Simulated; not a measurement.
# What other settings do to the phonons of SiPb2 (model cell, started as cuprite), part 2 of 2

Which inputs matter for the phonons of SiPb2 (model cell, started as cuprite), and which break the run?

DFT PBE, scalar-relativistic, plane waves, PAW.

So far, highest frequency on the path or at a solved wavevector (cm⁻¹): step 3 (the dispersion) 262.

The structure was built from a prototype and need not be the compound's stable phase.

**4. Test: the unrelaxed cell**

The change under test: the unrelaxed cell. Away from rest the second derivatives are not those of a minimum. Against the base run the input also has a cap on SCF iterations.

Contents of input.yaml:

```yaml
crystal:
  lattice:
    - [6.38134, 0.0, 0.0]
    - [0.0, 6.38134, 0.0]
    - [0.0, 0.0, 6.38134]
  atoms:
    - { symbol: Si, position: [0.0, 0.0, 0.0] }
    - { symbol: Si, position: [0.5, 0.5, 0.5] }
    - { symbol: Pb, position: [0.25, 0.25, 0.25] }
    - { symbol: Pb, position: [0.75, 0.75, 0.25] }
    - { symbol: Pb, position: [0.75, 0.25, 0.75] }
    - { symbol: Pb, position: [0.25, 0.75, 0.75] }
kpoints:
  mp_grid: { grid: [6, 6, 6] }
hamiltonian:
  xc: pbe
scf:
  occupations: { method: methfessel_paxton, width: 0.2 }
  max_iter: 100
output:
  eigenvalues: true
phonons:
  method: dfpt
  qmesh: [2, 2, 2]
  temperatures: { t_max: 1000, t_step: 50 }
  qpath:
    path:
      - [[0.0, 0.0, 0.0], [0.0, 0.5, 0.0], [0.5, 0.5, 0.0], [0.0, 0.0, 0.0], [0.5, 0.5, 0.5], [0.0, 0.5, 0.0]]
      - [[0.5, 0.5, 0.5], [0.5, 0.5, 0.0]]
    npoints: 10
```

Started as:

```sh
> dft run input.yaml --threads 8 --pin off --max-ram 14336MiB --backend cpu --events-out ev --progress --plain --runs-dir out
```

Numbers of over 12 decimals in the logs are rounded to 6 here.

The log of the run:

```text
[...]
Crystal: 6 atoms, lattice volume = 259.858 Å³
Basis set: ecut = 420 eV, 5041 PW (Γ), exchange–correlation on 96×96×96 points (8 copies of the dense FFT grid, shifted against one another)
Bands: 39, of which v1, the nominal top of the filled ones, is band 32 counted from 1 (31 counted from 0)
Symmetry: 48 space group operations
k-points: 20 of 216
[...]
SCF iter   1: F=—  HF=-48892.157934 eV  |F-HF|=—  |Δ(HF+E_count)|=         —  Δρ=1.88e-3  dr2=2.31e-2  ethr=1.77e-3  ⟨swp⟩=10.0  Hψ=3518  notcnv=0
[...]
SCF iter  10: F=-48892.161326 eV  HF=-48892.161326 eV  |F-HF|=2.91e-11  |Δ(HF+E_count)|=  1.09e-10  S|Δr|=    0.00e0  Δρ=2.02e-8  dr2=1.45e-12  ethr=1.00e-12  ⟨swp⟩=12.2  Hψ=4036  notcnv=0
SCF 1 converged in 10 iterations: F = -48892.161326 eV  dr2 = 1.45e-12
[...]
SCF iter   7: F=-48892.161326 eV  HF=-48892.161326 eV  |F-HF|=7.28e-12  |Δ(HF+E_count)|=    0.00e0  S|Δr|=    0.00e0  Δρ=5.74e-9  dr2=2.20e-13  ethr=1.00e-12  ⟨swp⟩=4.2  Hψ=2429  notcnv=0
SCF 2 converged in 7 iterations: F = -48892.161326 eV  dr2 = 2.20e-13
[...]
SCF converged after 10 iterations
[...]
Free energy (F): -48892.161326 eV
[...]
Internal energy: -48892.167599 eV  (E = F + TS)
E sigma→0 (E₀):  -48892.162894 eV
Entropy (-TS):   0.006272 eV (1.045 meV/atom)
Fermi energy:    4.575540 eV
[...]
--- Band table (eV; the first three rows and the last of 20) ---
  k-point 0: bands = [... 28 lower, 2.1700, 3.1627, 3.1627, 5.6294, 5.6294, 5.6294, 5.6692, 5.6692, ... 3 higher]
  k-point 1: bands = [... 28 lower, 2.7148, 3.2659, 3.2919, 5.1266, 5.1266, 5.3396, 5.6368, 6.0546, ... 3 higher]
  k-point 2: bands = [... 28 lower, 3.5387, 3.5707, 3.6323, 4.6892, 4.8785, 4.8785, 5.5072, 5.5263, ... 3 higher]
  k-point 19: bands = [... 28 lower, 1.4291, 4.4985, 4.4985, 4.4985, 6.0778, 6.0778, 6.0778, 6.3492, ... 3 higher]
[...]
ASR residual: 1.431e-5 → 0.000e0 eV/Å²; symmetrization residual: 4.025e-6 eV/Å²
  ASR residual per site (eV/Å²): 1.43e-5 1.43e-5 1.41e-5 1.41e-5 1.41e-5 1.41e-5
[...]
--- Phonons (arbitrary-q DFPT): 4 irreducible q on the 2×2×2 mesh ---
[...]
interpolated dispersion: 62 rows × 18 modes
[...]
```

Run time: 4.9 min. Hardware: 8 threads of Arm Neoverse N1, shared host; peak memory 3.3 GiB; 38 min of CPU time.

The run finished. A setting was moved off its sound value on purpose, so it serves as a test and not as the result.

The fault put into the input: phonons at the unrelaxed input cell.

**5. Test: Methfessel-Paxton smearing 0.05 eV**

The change under test: Methfessel-Paxton smearing 0.05 eV. Smearing changes how the states near the Fermi level or the gap screen a displacement.

input.yaml, as its differences from that of step 4:

```diff
@@ -2,5 +2,5 @@
   lattice:
-    - [6.38134, 0.0, 0.0]
-    - [0.0, 6.38134, 0.0]
-    - [0.0, 0.0, 6.38134]
+    - [6.1481006399, 0.0, 0.0]
+    - [0.0, 6.1481006399, 0.0]
+    - [0.0, 0.0, 6.1481006399]
   atoms:
@@ -17,4 +17,3 @@
 scf:
-  occupations: { method: methfessel_paxton, width: 0.2 }
-  max_iter: 100
+  occupations: { method: methfessel_paxton, width: 0.05 }
 output:
```

The log of the run:

```text
[...]
Crystal: 6 atoms, lattice volume = 232.393 Å³
Basis set: ecut = 420 eV, 4553 PW (Γ), exchange–correlation on 96×96×96 points (8 copies of the dense FFT grid, shifted against one another)
Bands: 39, of which v1, the nominal top of the filled ones, is band 32 counted from 1 (31 counted from 0)
Symmetry: 48 space group operations
k-points: 20 of 216
[...]
SCF iter   1: F=—  HF=-48892.345206 eV  |F-HF|=—  |Δ(HF+E_count)|=         —  Δρ=1.93e-3  dr2=1.75e-2  ethr=1.77e-3  ⟨swp⟩=12.2  Hψ=4023  notcnv=0
[...]
SCF iter   9: F=-48892.349445 eV  HF=-48892.349445 eV  |F-HF|=1.46e-11  |Δ(HF+E_count)|=  2.91e-11  S|Δr|=    0.00e0  Δρ=2.35e-8  dr2=2.19e-12  ethr=1.00e-12  ⟨swp⟩=13.2  Hψ=3968  notcnv=0
SCF 1 converged in 9 iterations: F = -48892.349445 eV  dr2 = 2.19e-12
[...]
SCF iter   5: F=-48892.349445 eV  HF=-48892.349445 eV  |F-HF|=0.00e0  |Δ(HF+E_count)|=  2.18e-11  S|Δr|=    0.00e0  Δρ=2.27e-8  dr2=2.21e-12  ethr=1.00e-12  ⟨swp⟩=6.2  Hψ=2267  notcnv=0
SCF 2 converged in 5 iterations: F = -48892.349445 eV  dr2 = 2.21e-12
[...]
SCF converged after 9 iterations
[...]
Free energy (F): -48892.349445 eV
[...]
Internal energy: -48892.349281 eV  (E = F + TS)
E sigma→0 (E₀):  -48892.349404 eV
Entropy (-TS):   -0.000164 eV (-0.027 meV/atom)
Fermi energy:    5.555772 eV
[...]
--- Band table (eV; the first three rows and the last of 20) ---
  k-point 0: bands = [... 28 lower, 2.9078, 3.8751, 3.8751, 6.7444, 6.7444, 6.7444, 6.7691, 6.7691, ... 3 higher]
  k-point 1: bands = [... 28 lower, 3.7535, 3.9910, 4.0463, 6.1647, 6.1647, 6.3496, 6.8018, 7.2271, ... 3 higher]
  k-point 2: bands = [... 28 lower, 4.3332, 4.5041, 4.7162, 5.5975, 5.9019, 5.9019, 6.6160, 6.7216, ... 3 higher]
  k-point 19: bands = [... 28 lower, 2.8993, 5.4485, 5.4485, 5.4485, 7.3247, 7.3247, 7.3247, 7.4999, ... 3 higher]
[...]
ASR residual: 1.200e-5 → 0.000e0 eV/Å²; symmetrization residual: 3.191e-6 eV/Å²
  ASR residual per site (eV/Å²): 1.20e-5 1.20e-5 1.15e-5 1.15e-5 1.15e-5 1.15e-5
[...]
--- Phonons (arbitrary-q DFPT): 4 irreducible q on the 2×2×2 mesh ---
[...]
interpolated dispersion: 62 rows × 18 modes
[...]
```

The job ended after 4.4 min (8 threads; peak memory 2.9 GiB).

This step gave:

```yaml
sum_rule_residual_before_enforcement: 1.20e-5 eV/Å²
lowest_frequency_on_the_path: -67.47 cm⁻¹
highest_frequency_on_the_path_or_at_a_solved_wavevector: 261.7 cm⁻¹
highest_optical_mode_at_the_zone_centre_no_lo_to_term: 248.9 cm⁻¹
lowest_optical_zone_centre_mode: -55.54 cm⁻¹
lowest_mode_on_the_q_mesh_acoustic_modes_at_gamma_apart: -66.31 cm⁻¹
```

Frequencies (cm⁻¹) solved at each irreducible wavevector; negative means imaginary. Frequencies by wavevector, by row:

```csv
q in reciprocal lattice units,star,mode 1,mode 2,mode 3,mode 4,mode 16,mode 17,mode 18
0 0 0,1,-55.5,-55.5,-55.5,-45.2,248.9,248.9,248.9
0 0 -0.5,3,-62.1,-62.1,-51.8,-51.8,229.9,259.9,259.9
0 -0.5 -0.5,3,-59,-59,-54.7,-54.7,220.7,256.9,256.9
-0.5 -0.5 -0.5,1,-66.3,-66.3,-66.3,-38.6,250.3,250.3,250.3
```

Patterns of degenerate modes are one choice out of their space. The modes at Γ (shares of kinetic energy by element, %) (negative means imaginary):

```csv
mode,frequency (cm⁻¹),symmetry,Si %,Pb %
1,-55.5,T1u,16,84
2,-55.5,T1u,16,84
3,-55.5,T1u,16,84
4,-45.2,T2u,0,100
5,-45.2,T2u,0,100
6,-45.2,T2u,0,100
7,-44.1,Eu,0,100
8,-44.1,Eu,0,100
9,0.0,acoustic,6,94
10,0.0,acoustic,6,94
11,0.0,acoustic,6,94
12,110.8,A2u,0,100
13,202.7,T2g,100,0
14,202.7,T2g,100,0
15,202.7,T2g,100,0
16,248.9,T1u,77,23
17,248.9,T1u,77,23
18,248.9,T1u,77,23
```

With Methfessel-Paxton smearing 0.05 eV the modes on the same q mesh, paired by rank, move by up to 7.4 cm⁻¹.

**6. Summary of results**

```
highest optical mode at the zone centre (no LO-TO term), base                               : 248 cm⁻¹
lowest optical zone-centre mode, base                                                       : -57.6 cm⁻¹
highest optical mode at the zone centre (no LO-TO term), Methfessel-Paxton smearing 0.05 eV : 249 cm⁻¹
lowest optical zone-centre mode, Methfessel-Paxton smearing 0.05 eV                         : -55.5 cm⁻¹
```

**Reading.** Of the tests that ran, the largest move (52.1 cm⁻¹) comes with the unrelaxed cell. With the unrelaxed cell the modes on the same q mesh, paired by rank, move by up to 52.1 cm⁻¹, and the result is not to be trusted. With Methfessel-Paxton smearing 0.05 eV the modes on the same q mesh, paired by rank, move by up to 7.4 cm⁻¹. The base run itself has imaginary modes: it ran to its end, but the structure is not a minimum. With no gap, or one that is small against the smearing, the frequencies hang on the k mesh and the smearing, most of all near Kohn anomalies. Spin-orbit coupling is left out, which can matter for the heavy elements here. A phonon run warned that its eigensolver left some bands unconverged in a pass. The starting cell was built on a prototype and not taken from a measurement, so the phase need not exist. These are harmonic frequencies at zero temperature: anharmonic shifts, linewidths and thermal expansion are left out.

[Logs are printed without paths, hosts, clocks, repeated set-up lines and the standing remarks that a program may print on its own settings, such as how far it seeks lower states.]

[Hosts, paths, dates, database ids (printed as entryN), source tags and the programs' standing remarks are cut or masked in the printed files.]
